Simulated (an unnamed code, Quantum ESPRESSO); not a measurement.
# From contact to tunnelling: a Al chain with one bond drawn out, part 3 of 5

Aim: how the conductance falls as the barrier grows, for a Al chain with one bond drawn out.

Quantum ESPRESSO 7.5; plane-wave DFT, PBE, GBRV ultrasoft pseudopotentials; cross-check by the unnamed code with PAW datasets.

So far. Step 2 (SCF with pw.x, 0.5 Å): The run needed 26 iterations to bring the estimated error under 1e-07 Ry; the largest force on any atom, held or free, is 1.76 eV/Å.

## Step 4: The same in the unnamed code, 0.5 Å

A second code with its own PAW datasets, on the same atoms.

Level of this step: plane-wave DFT, PBE, unnamed-code PAW (unnamed code).

input.yaml

```yaml
crystal:
  lattice:
    - [7.5, 0.0, 0.0]
    - [0.0, 7.5, 0.0]
    - [0.0, 0.0, 29.3]
  atoms:
    - { symbol: Al, position: [0.5, 0.5, 0.0] }
    - { symbol: Al, position: [0.5, 0.5, 0.0819112628] }
    - { symbol: Al, position: [0.5, 0.5, 0.1638225256] }
    - { symbol: Al, position: [0.5, 0.5, 0.2457337884] }
    - { symbol: Al, position: [0.5, 0.5, 0.3276450512] }
    - { symbol: Al, position: [0.5, 0.5, 0.409556314] }
    - { symbol: Al, position: [0.5, 0.5, 0.5085324232] }
    - { symbol: Al, position: [0.5, 0.5, 0.590443686] }
    - { symbol: Al, position: [0.5, 0.5, 0.6723549488] }
    - { symbol: Al, position: [0.5, 0.5, 0.7542662116] }
    - { symbol: Al, position: [0.5, 0.5, 0.8361774744] }
    - { symbol: Al, position: [0.5, 0.5, 0.9180887372] }
kpoints:
  mp_grid: { grid: [1, 1, 4] }
hamiltonian:
  xc: pbe
scf:
  occupations: { method: fermi_dirac, width: 0.1 }
  convergence: { dr2_threshold: 1.0e-08 }
output:
  transmission:
    leads: [[0, 1]]
    e_range: [-2.0, 2.0]
    de: 0.05
    kmesh: [1, 1]
    reduced_basis: true
  write_potential: true
  write_density: true
  volumetric_format: npy
```

Launch:

```bash
$ dft run input.yaml --threads 4 --pin off --max-ram 8192MiB --backend cpu --events-out ev --progress --plain --runs-dir out
```

Numbers of over 12 decimals in the logs are rounded to 6 here.

Output:

```text
Engine: dft, aarch64-unknown-linux-gnu
Pseudopotentials: kind: paw
Pseudopotential: Al, paw, valence charge 3, recommended cutoff 420 eV (normal), Al.paw
Functional definition: PBE
  parameter kappa = 0.804
  parameter beta = 0.066725
  exchange = pbe_x(kappa = kappa, mu = beta*pi^2/3)
  correlation = pbe_c(beta = beta)
Crystal: 12 atoms, lattice volume = 1648.125 Å³
Basis set: ecut = 420 eV, 32265 PW (Γ)
Bands: 30, of which v1, the nominal top of the filled ones, is band 18 counted from 1 (17 counted from 0)
Symmetry: 16 space group operations
Space group: P4/mmm (ITA 123), of the structure as read, at distance tolerance 1.2e-4 Å
k-points: 3 of 4
Non-local potential: Al, projectors of the file, l = 0: 2, l = 1: 2, l = 2: 1
PAW form: soft (Blöchl's): semilocal exchange-correlation on the pseudo side does not see the compensation charge
PAW one-centre angular grid: Al, 110 points (default); XC on 64 Gauss nodes
Initial density: superposition of atomic densities (neutral atoms: chi_scale 0, normalization atom), corrected by the library's trained network
Initial wavefunctions: pseudopotential atomic-orbital guess
Functional: x = pbe(κ = 0.804, μ = 0.219515), c = pbe(β = 0.066725)
SCF iter   1: F=—  HF=-6426.538180 eV  |F-HF|=—  |Δ(HF+E_count)|=         —  Δρ=2.68e-3  dr2=1.54e0  ethr=1.77e-3  ⟨swp⟩=7.7  Hψ=496  notcnv=0
preconditioner: auto → LDOS  [metal: Δε(μ)=0.108 eV  Ē_g=4.036 eV  σ=0.100 eV  W_gap=0.26  n_scr=84 (ndim 8)  ℏωp=5.5 eV  f_vac=0.470  D(μ)=16.77/eV (n_scr^D=76)  β→1.0]
SCF iter   2: F=—  HF=-6426.499000 eV  |F-HF|=—  |Δ(HF+E_count)|=   3.92e-2  Δρ=9.72e-4  dr2=2.08e-1  ethr=1.77e-3  ⟨swp⟩=1.0  Hψ=114  notcnv=0
SCF iter   3: F=—  HF=-6426.494389 eV  |F-HF|=—  |Δ(HF+E_count)|=   4.61e-3  Δρ=2.73e-4  dr2=9.58e-3  ethr=5.77e-4  ⟨swp⟩=1.0  Hψ=90  notcnv=0
SCF iter   4: F=—  HF=-6426.494423 eV  |F-HF|=—  |Δ(HF+E_count)|=   3.40e-5  Δρ=7.77e-5  dr2=5.09e-4  ethr=2.66e-5  ⟨swp⟩=1.3  Hψ=91  notcnv=0
SCF iter   5: F=—  HF=-6426.494438 eV  |F-HF|=—  |Δ(HF+E_count)|=   1.50e-5  Δρ=2.31e-5  dr2=4.13e-5  ethr=1.41e-6  ⟨swp⟩=2.7  Hψ=146  notcnv=0
SCF iter   6: F=—  HF=-6426.494440 eV  |F-HF|=—  |Δ(HF+E_count)|=   2.65e-6  Δρ=9.41e-6  dr2=9.41e-6  ethr=1.15e-7  ⟨swp⟩=2.3  Hψ=157  notcnv=0
SCF iter   7: F=—  HF=-6426.494339 eV  |F-HF|=—  |Δ(HF+E_count)|=   1.01e-4  Δρ=2.77e-6  dr2=5.05e-7  ethr=2.61e-8  ⟨swp⟩=1.0  Hψ=90  notcnv=0
SCF iter   8: F=—  HF=-6426.494339 eV  |F-HF|=—  |Δ(HF+E_count)|=   4.09e-8  Δρ=9.49e-7  dr2=9.10e-8  ethr=1.40e-9  ⟨swp⟩=2.7  Hψ=156  notcnv=0
SCF iter   9: F=-6426.494339 eV  HF=-6426.494339 eV  |F-HF|=2.95e-9  |Δ(HF+E_count)|=   2.77e-9  Δρ=2.79e-7  dr2=5.32e-9  ethr=2.78e-11  ⟨swp⟩=4.7  Hψ=317  notcnv=0
SCF 1 converged in 9 iterations: F = -6426.494339 eV  dr2 = 5.32e-9
  greatest PAW one-centre occupation: 0.490 electrons in one spin orbital (limit 2), on the Al atom at site 6 (counted from 0), in its partial waves of l = 0
transmission: 37 of 222 steps passed
transmission: 74 of 222 steps passed
[...]
transmission: 222 of 222 steps passed
WARN: The output density's exchange-correlation potential varies sharply where the density is thin. Do not read a vacuum level from v_tot or v_xc, or from such a field of the output density. On a cell that repeats whose density bears no net charge and no dipole along the vacuum's axis use v_es (v_loc + v_h of the components); under efield.dipole_correction with no amplitude use v_es + v_field, which holds any externa [...]
SCF converged after 9 iterations
Free energy (F): -6426.494339 eV
Harris-Foulkes:  -6426.494339 eV  (|F-HF|=2.95e-9)
Internal energy: -6425.913123 eV  (E = F + TS)
E sigma→0 (E₀):  -6426.203731 eV
Entropy (-TS):   -0.581217 eV (-48.435 meV/atom)
Fermi energy:    -2.498080 eV
--- Per-component energies (eV) ---
  E_band       = -200.067563
  E_kinetic    = 229.465651
  E_local      = -877.796010  (includes V_loc(G=0)·N_el)
  E_nonlocal   = 134.231636
  E_hartree    = 328.846592
  E_xc         = -440.957998
  E_vxc        = -298.518218  (∫ρ·V_xc dr)
  E_paw        = -5609.141557  (= ΣΔE_a)
  E_vpaw       = -45.143839  (= ΣTr[D̂ρ^β])
  E_aug_tail   = -0.000025  (compensation charges beyond the density's cutoff)
  E_ewald      = -190.561413
  E_smearing   = -0.581217  (= −TS)
  E_closure    = -0.000000  (closes the sum)
  Σ components = -6426.494339   (vs F -6426.494339, Δ=0.00e0)
--- Band table (eV) ---
  k-point 0: bands = [... 14 lower, -2.7500, -2.7500, -2.7010, -2.7010, -2.2822, -2.2822, -2.1917, -2.1917, ... 8 higher]
  k-point 1: bands = [... 14 lower, -2.7977, -2.7977, -2.6332, -2.6332, -2.3915, -2.3915, -2.0649, -2.0649, ... 8 higher]
  k-point 2: bands = [... 14 lower, -2.8325, -2.8325, -2.5498, -2.5498, -2.4939, -2.4939, -1.9330, -1.9330, ... 8 higher]
--- Transmission ---
  basis      : 497 plane waves across, 37 finite elements along
  points     : 1, standing for a mesh of 1 x 1
  energies   : 81 from -2.000000 to 2.000000 eV about the Fermi level, 0.050000 eV apart; the leads are filled to 0.000000 eV, and channels, transmission and decay are at 0.000000 eV
  crystal 0  : Al1, at the sites [0, 1], period 2.4000 Å, over 28.80 Å; its Hamiltonian steps by up to 5.7 meV
    offset         : up to 0.0000 Å between an atom of the period and one for which it stands
    channels       : 2.000000e0 a spin
    conductance    : none, the energies end too early or step too widely for 300 K: set another output.transmission.e_range or a lower de, or, where they end at an eighth of basis.ecutwfc, a higher one
  junction   : crystal 0 to crystal 0, -0.50 to 26.40 Å
    transmission   : 1.747470e0 a spin
    error estimate : 7.089570e-5 a spin from the reduction of the transverse basis, at the most 3.882189e-4 at -0.400000 eV
    conductance    : none, the energies end too early or step too widely for 300 K: set another output.transmission.e_range or a lower de, or, where they end at an eighth of basis.ecutwfc, a higher one
```

Wall time 25 s (4 threads of Arm Neoverse V1, shared host); peak memory 1.4 GiB; 85 s of CPU time.

Read from the output:

- free energy: -6426.4943 eV
- energy at zero smearing: -6426.2037 eV
- smearing term TS: 0.5812 eV
- Fermi energy: -2.498 eV
- symmetry operations: 16
- transmission at the Fermi level, one spin: 1.747
- step of the lead's Hamiltonian over a period: 5.7 meV

Per spin. Table of transmission by energy, zero at the Fermi level:

```csv
energy (eV),transmission
-2.00,0.947
-1.85,0.962
-1.70,0.977
-1.60,0.987
-1.45,0.999
-1.30,0.778
-1.15,0
-1.05,0
-0.90,0
-0.75,0
-0.60,0
-0.50,0
-0.35,1.28
-0.20,1.64
-0.05,1.75
0.00,1.75
0.05,1.74
0.20,1.67
0.35,1.60
0.50,1.56
0.60,1.54
0.75,1.54
0.90,1.65
1.05,1.92
1.15,2.03
1.30,2.15
1.45,2.23
1.60,2.29
1.70,2.33
1.85,2.37
2.00,2.41
```

Per spin. Table of open channels by energy, zero at the Fermi level:

```csv
energy (eV),open channels
-2.00,1
-1.90,1
-1.80,1
-1.70,1
-1.55,1
-1.45,1
-1.35,1
-1.25,0
-1.15,0
-1.05,0
-0.90,0
-0.80,0
-0.70,0
-0.60,0
-0.50,0
-0.40,2
-0.25,2
-0.15,2
-0.05,2
0.00,2
0.05,2
0.15,2
0.25,2
0.40,2
0.50,2
0.60,2
0.70,2
0.80,2
0.90,3
1.05,3
1.15,3
1.25,3
1.35,3
1.45,3
1.55,3
1.70,3
1.80,3
1.90,3
2.00,3
```

The unnamed code finds T = 1.75 against pwcond's 1.83.

## Step 5: Ground state, 1.2 Å

Level of this step: plane-wave DFT, PBE, GBRV ultrasoft pseudopotentials (Quantum ESPRESSO 7.5).

j1.scf.in

```
&control
  prefix = 'j1.scf'
  outdir = './out'
  pseudo_dir = './pseudo'
  calculation = 'scf'
  tprnfor = .true.
/
&system
  ibrav = 0
  nat = 12
  ntyp = 1
  ecutwfc = 34
  ecutrho = 170
  occupations = 'smearing'
  smearing = 'mv'
  degauss = 0.01
/
&electrons
  conv_thr = 1e-07
  mixing_beta = 0.25
  electron_maxstep = 120
  mixing_mode = 'local-TF'
/
ATOMIC_SPECIES
  Al  26.9815  al_pbe_v1.uspp.F.UPF
CELL_PARAMETERS angstrom
  7.50000000000000 0.00000000000000 0.00000000000000
  0.00000000000000 7.50000000000000 0.00000000000000
  0.00000000000000 0.00000000000000 30.00000000000000
ATOMIC_POSITIONS crystal
  Al  0.500000000000 0.500000000000 0.000000000000
  Al  0.500000000000 0.500000000000 0.080000000000
  Al  0.500000000000 0.500000000000 0.160000000000
  Al  0.500000000000 0.500000000000 0.240000000000
  Al  0.500000000000 0.500000000000 0.320000000000
  Al  0.500000000000 0.500000000000 0.400000000000
  Al  0.500000000000 0.500000000000 0.520000000000
  Al  0.500000000000 0.500000000000 0.600000000000
  Al  0.500000000000 0.500000000000 0.680000000000
  Al  0.500000000000 0.500000000000 0.760000000000
  Al  0.500000000000 0.500000000000 0.840000000000
  Al  0.500000000000 0.500000000000 0.920000000000
K_POINTS automatic
  1 1 3 0 0 0
```

Launch:

```bash
$ OMP_NUM_THREADS=1 mpirun -n 4 pw.x -nk 1 -in j1.scf.in > j1.scf.out
```

Output:

```text
[banner, memory and clock lines left out]
Program PWSCF v.7.5 starts
[...]
Message from routine setup:
[...]
number of electrons       =        36.00
     number of Kohn-Sham states=           22
     kinetic-energy cutoff     =      34.0000  Ry
     charge density cutoff     =     170.0000  Ry
[...]
number of k points=     2  Marzari-Vanderbilt smearing, width (Ry)=  0.0100
[...]
Dense  grid:   425887 G-vectors     FFT dimensions: (  60,  60, 240)
[...]
negative rho (up, down):  1.102E-06 0.000E+00
     Starting wfcs are   48 randomized atomic wfcs
[...]
negative rho (up, down):  3.624E-08 0.000E+00
[...]
estimated scf accuracy    <       0.92020049 Ry
[...]
negative rho (up, down):  3.213E-05 0.000E+00
[...]
estimated scf accuracy    <       0.58076477 Ry
[...]
negative rho (up, down):  1.619E-05 0.000E+00
[...]
estimated scf accuracy    <       0.11424134 Ry
[...]
negative rho (up, down):  3.501E-05 0.000E+00
[...]
estimated scf accuracy    <       0.07859827 Ry
[...]
negative rho (up, down):  7.382E-04 0.000E+00
[...]
estimated scf accuracy    <       0.09343896 Ry
[...]
negative rho (up, down):  7.878E-04 0.000E+00
[...]
estimated scf accuracy    <       0.14523394 Ry
[...]
negative rho (up, down):  2.677E-04 0.000E+00
[...]
estimated scf accuracy    <       0.05518348 Ry
[...]
negative rho (up, down):  1.852E-04 0.000E+00
[...]
estimated scf accuracy    <       0.00733611 Ry
[...]
negative rho (up, down):  3.042E-05 0.000E+00
[...]
estimated scf accuracy    <       0.01040381 Ry
[...]
negative rho (up, down):  3.561E-05 0.000E+00
[...]
estimated scf accuracy    <       0.00950371 Ry
[...]
negative rho (up, down):  7.400E-06 0.000E+00
[...]
estimated scf accuracy    <       0.02464557 Ry
[...]
negative rho (up, down):  8.918E-08 0.000E+00
[...]
estimated scf accuracy    <       0.00281537 Ry
[...]
negative rho (up, down):  7.450E-08 0.000E+00
[...]
estimated scf accuracy    <       0.00402930 Ry
[...]
negative rho (up, down):  2.419E-06 0.000E+00
[...]
estimated scf accuracy    <       0.00375611 Ry
[...]
negative rho (up, down):  2.468E-05 0.000E+00
[...]
estimated scf accuracy    <       0.00092857 Ry
[...]
negative rho (up, down):  7.525E-06 0.000E+00
[...]
estimated scf accuracy    <       0.00001130 Ry
[...]
negative rho (up, down):  6.873E-06 0.000E+00
[...]
estimated scf accuracy    <       0.00001218 Ry
[...]
negative rho (up, down):  1.286E-05 0.000E+00
[...]
estimated scf accuracy    <       0.00001255 Ry
[...]
negative rho (up, down):  1.261E-05 0.000E+00
[...]
estimated scf accuracy    <       0.00002312 Ry
[...]
negative rho (up, down):  1.734E-05 0.000E+00
[...]
estimated scf accuracy    <       0.00002630 Ry
[...]
negative rho (up, down):  1.939E-05 0.000E+00
[...]
estimated scf accuracy    <       0.00001084 Ry
[...]
negative rho (up, down):  1.914E-05 0.000E+00
[...]
estimated scf accuracy    <       0.00000559 Ry
[...]
negative rho (up, down):  2.134E-05 0.000E+00
[...]
estimated scf accuracy    <       0.00000548 Ry
[...]
negative rho (up, down):  2.366E-05 0.000E+00
[...]
estimated scf accuracy    <       0.00000156 Ry
[...]
negative rho (up, down):  2.065E-05 0.000E+00
[...]
estimated scf accuracy    <       0.00000364 Ry
[...]
negative rho (up, down):  1.949E-05 0.000E+00
[...]
estimated scf accuracy    <       0.00000085 Ry
[...]
negative rho (up, down):  1.763E-05 0.000E+00
[...]
estimated scf accuracy    <       0.00000019 Ry
[...]
negative rho (up, down):  1.739E-05 0.000E+00
[...]
estimated scf accuracy    <       0.00000144 Ry
[...]
negative rho (up, down):  1.828E-05 0.000E+00
[...]
estimated scf accuracy    <       0.00000137 Ry
[...]
negative rho (up, down):  1.830E-05 0.000E+00
[...]
estimated scf accuracy    <       0.00000062 Ry
[...]
negative rho (up, down):  1.879E-05 0.000E+00
[...]
estimated scf accuracy    <       0.00000051 Ry
[...]
negative rho (up, down):  1.878E-05 0.000E+00
[...]
the Fermi energy is    -2.5503 ev
!    total energy              =     -78.67716332 Ry
     estimated scf accuracy    <       0.00000003 Ry
     smearing contrib. (-TS)   =       0.00027968 Ry
     internal energy E=F+TS    =     -78.67744301 Ry
[...]
one-electron contribution =     -40.48550671 Ry
     hartree contribution      =      24.49898537 Ry
     xc contribution           =     -48.87586543 Ry
     ewald contribution        =     -13.81505623 Ry
     convergence has been achieved in  32 iterations
     negative rho (up, down):  1.878E-05 0.000E+00
[...]
Total force =     0.097071     Total SCF correction =     0.000131
[...]
```

This step gave:

```
free energy  : -1070.4573 eV
Fermi energy : -2.550 eV
```

## Step 6: Transmission with pwcond.x, 1.2 Å

j1.cond.in

```
&inputcond
  outdir = './out'
  prefixt = 'j1.scf'
  tran_file = 'j1.cond.dat'
  bdl = 0.6400000000
  bds = 4.0000000000
  ikind = 1
  ewind = 4.0
  epsproj = 1e-05
  nz1 = 7
  energy0 = 2.0
  denergy = -0.1
/
1
  0.00000000 0.00000000 1.00000000
41
```

Launch:

```bash
$ OMP_NUM_THREADS=1 mpirun -n 4 pwcond.x -in j1.cond.in > j1.cond.out
```

Output:

```text
[banner, memory and clock lines left out]
Program PWCOND v.7.5 starts
[citation notice left out]

[...]
./out/j1.scf.save/

[...]
negative rho (up, down):  1.878E-05 0.000E+00
     Reading collected, re-writing distributed wavefunctions

===== INPUT FILE containing all the regions =====

     GEOMETRY:

     lattice parameter (alat)  =      14.1729  a.u.
     the volume                =   11387.8145 (a.u.)^3
     the cross section         =     200.8724 (a.u.)^2
     l of the unit cell        =       4.0000 (alat)
[...]
T_tot    -0.30000      0.18172E+00
   T_tot    -0.40000      0.00000E+00
   T_tot    -0.50000      0.00000E+00
   T_tot    -0.60000      0.00000E+00
   T_tot    -0.70000      0.00000E+00
   T_tot    -0.80000      0.00000E+00
   T_tot    -0.90000      0.00000E+00
   T_tot    -1.00000      0.00000E+00
   T_tot    -1.10000      0.00000E+00
   T_tot    -1.20000      0.00000E+00
   T_tot    -1.30000      0.00000E+00
   T_tot    -1.40000      0.61788E+00
   T_tot    -1.50000      0.80365E+00
   T_tot    -1.60000      0.86880E+00
   T_tot    -1.70000      0.88609E+00
   T_tot    -1.80000      0.88022E+00
   T_tot    -1.90000      0.86228E+00
   T_tot    -2.00000      0.83813E+00

[...]
```

Numbers from this step:

| Item | Value |
| --- | --- |
| transmission at the Fermi level, one spin | 0.8203 |
| conductance | 0.8203 G₀ |

Per spin. Transmission against energy, zero at the Fermi level:

```csv
energy (eV),transmission
-2.00,0.419
-1.90,0.431
-1.70,0.443
-1.60,0.434
-1.40,0.309
-1.30,0
-1.20,0
-1.00,0
-0.90,0
-0.80,0
-0.60,0
-0.50,0
-0.30,0.0909
-0.20,0.369
-0.10,0.696
0.00,0.820
0.10,0.701
0.20,0.552
0.30,0.464
0.50,0.422
0.60,0.431
0.80,0.453
0.90,0.479
1.00,0.538
1.20,0.660
1.30,0.720
1.40,0.783
1.60,0.906
1.70,0.964
1.90,1.07
2.00,1.11
```

T goes from 1.83 to 0.820, a factor of 2.2.

## Step 7: Cross-check with the unnamed code, 1.2 Å

Level of this step: plane-wave DFT, PBE, unnamed-code PAW (unnamed code).

input.yaml

```yaml
crystal:
  lattice:
    - [7.5, 0.0, 0.0]
    - [0.0, 7.5, 0.0]
    - [0.0, 0.0, 30.0]
  atoms:
    - { symbol: Al, position: [0.5, 0.5, 0.0] }
    - { symbol: Al, position: [0.5, 0.5, 0.08] }
    - { symbol: Al, position: [0.5, 0.5, 0.16] }
    - { symbol: Al, position: [0.5, 0.5, 0.24] }
    - { symbol: Al, position: [0.5, 0.5, 0.32] }
    - { symbol: Al, position: [0.5, 0.5, 0.4] }
    - { symbol: Al, position: [0.5, 0.5, 0.52] }
    - { symbol: Al, position: [0.5, 0.5, 0.6] }
    - { symbol: Al, position: [0.5, 0.5, 0.68] }
    - { symbol: Al, position: [0.5, 0.5, 0.76] }
    - { symbol: Al, position: [0.5, 0.5, 0.84] }
    - { symbol: Al, position: [0.5, 0.5, 0.92] }
kpoints:
  mp_grid: { grid: [1, 1, 4] }
hamiltonian:
  xc: pbe
scf:
  occupations: { method: fermi_dirac, width: 0.1 }
  convergence: { dr2_threshold: 1.0e-08 }
output:
  transmission:
    leads: [[0, 1]]
    e_range: [-2.0, 2.0]
    de: 0.05
    kmesh: [1, 1]
    reduced_basis: true
  write_potential: true
  write_density: true
  volumetric_format: npy
  elf: true
```

Launch:

```bash
$ dft run input.yaml --threads 4 --pin off --max-ram 8192MiB --backend cpu --events-out ev --progress --plain --runs-dir out
```

Output:

```text
[...]
Crystal: 12 atoms, lattice volume = 1687.500 Å³
Basis set: ecut = 420 eV, 33005 PW (Γ)
Bands: 30, of which v1, the nominal top of the filled ones, is band 18 counted from 1 (17 counted from 0)
Symmetry: 16 space group operations
[...]
k-points: 3 of 4
[...]
k-point 2: bands = [... 14 lower, -2.7733, -2.7733, -2.5582, -2.5582, -2.4145, -2.4145, -2.3970, -1.9848, ... 8 higher]
--- Transmission ---
  basis      : 497 plane waves across, 37 finite elements along
  points     : 1, standing for a mesh of 1 x 1
[...]
channels       : 2.000000e0 a spin
[...]
junction   : crystal 0 to crystal 0, -0.50 to 27.10 Å
    transmission   : 6.003273e-1 a spin
[...]
[key lines of the parts left out:]
SCF converged after 11 iterations
Free energy (F): -6425.607441 eV
Fermi energy:    -2.508789 eV
```

Elapsed: 30 s, on 4 threads; peak memory 1.5 GiB; 1.7 min of CPU time.

Numbers from this step:

```
free energy                                  : -6425.6074 eV
energy at zero smearing                      : -6425.2328 eV
smearing term TS                             : 0.7492 eV
Fermi energy                                 : -2.509 eV
transmission at the Fermi level, one spin    : 0.6003
step of the lead's Hamiltonian over a period : 10.2 meV
```

Per spin. Transmission against energy, zero at the Fermi level:

```csv
energy (eV),transmission
-2.00,0.380
-1.85,0.392
-1.70,0.397
-1.60,0.392
-1.45,0.352
-1.30,0.116
-1.15,0
-1.05,0
-0.90,0
-0.75,0
-0.60,0
-0.50,0
-0.35,0.0592
-0.20,0.311
-0.05,0.574
0.00,0.600
0.05,0.599
0.20,0.529
0.35,0.465
0.50,0.436
0.60,0.433
0.75,0.444
0.90,0.482
1.05,0.596
1.15,0.663
1.30,0.754
1.45,0.837
1.60,0.914
1.70,0.963
1.85,1.03
2.00,1.10
```

The unnamed code finds T = 0.600 against pwcond's 0.820.

(Continued in part 4 of 5.)

[Logs are printed without paths, hosts, clocks, repeated set-up lines and the standing remarks that a program may print on its own settings, such as how far it seeks lower states.]

[Hosts, paths, dates, database ids (printed as entryN), source tags and the programs' standing remarks are cut or masked in the printed files.]

[Maps of the electrostatic potential energy from the unnamed code leave out the sawtooth potential of an applied field or a dipole correction, so their vacuum need not be flat; planar profiles and work functions include it.]
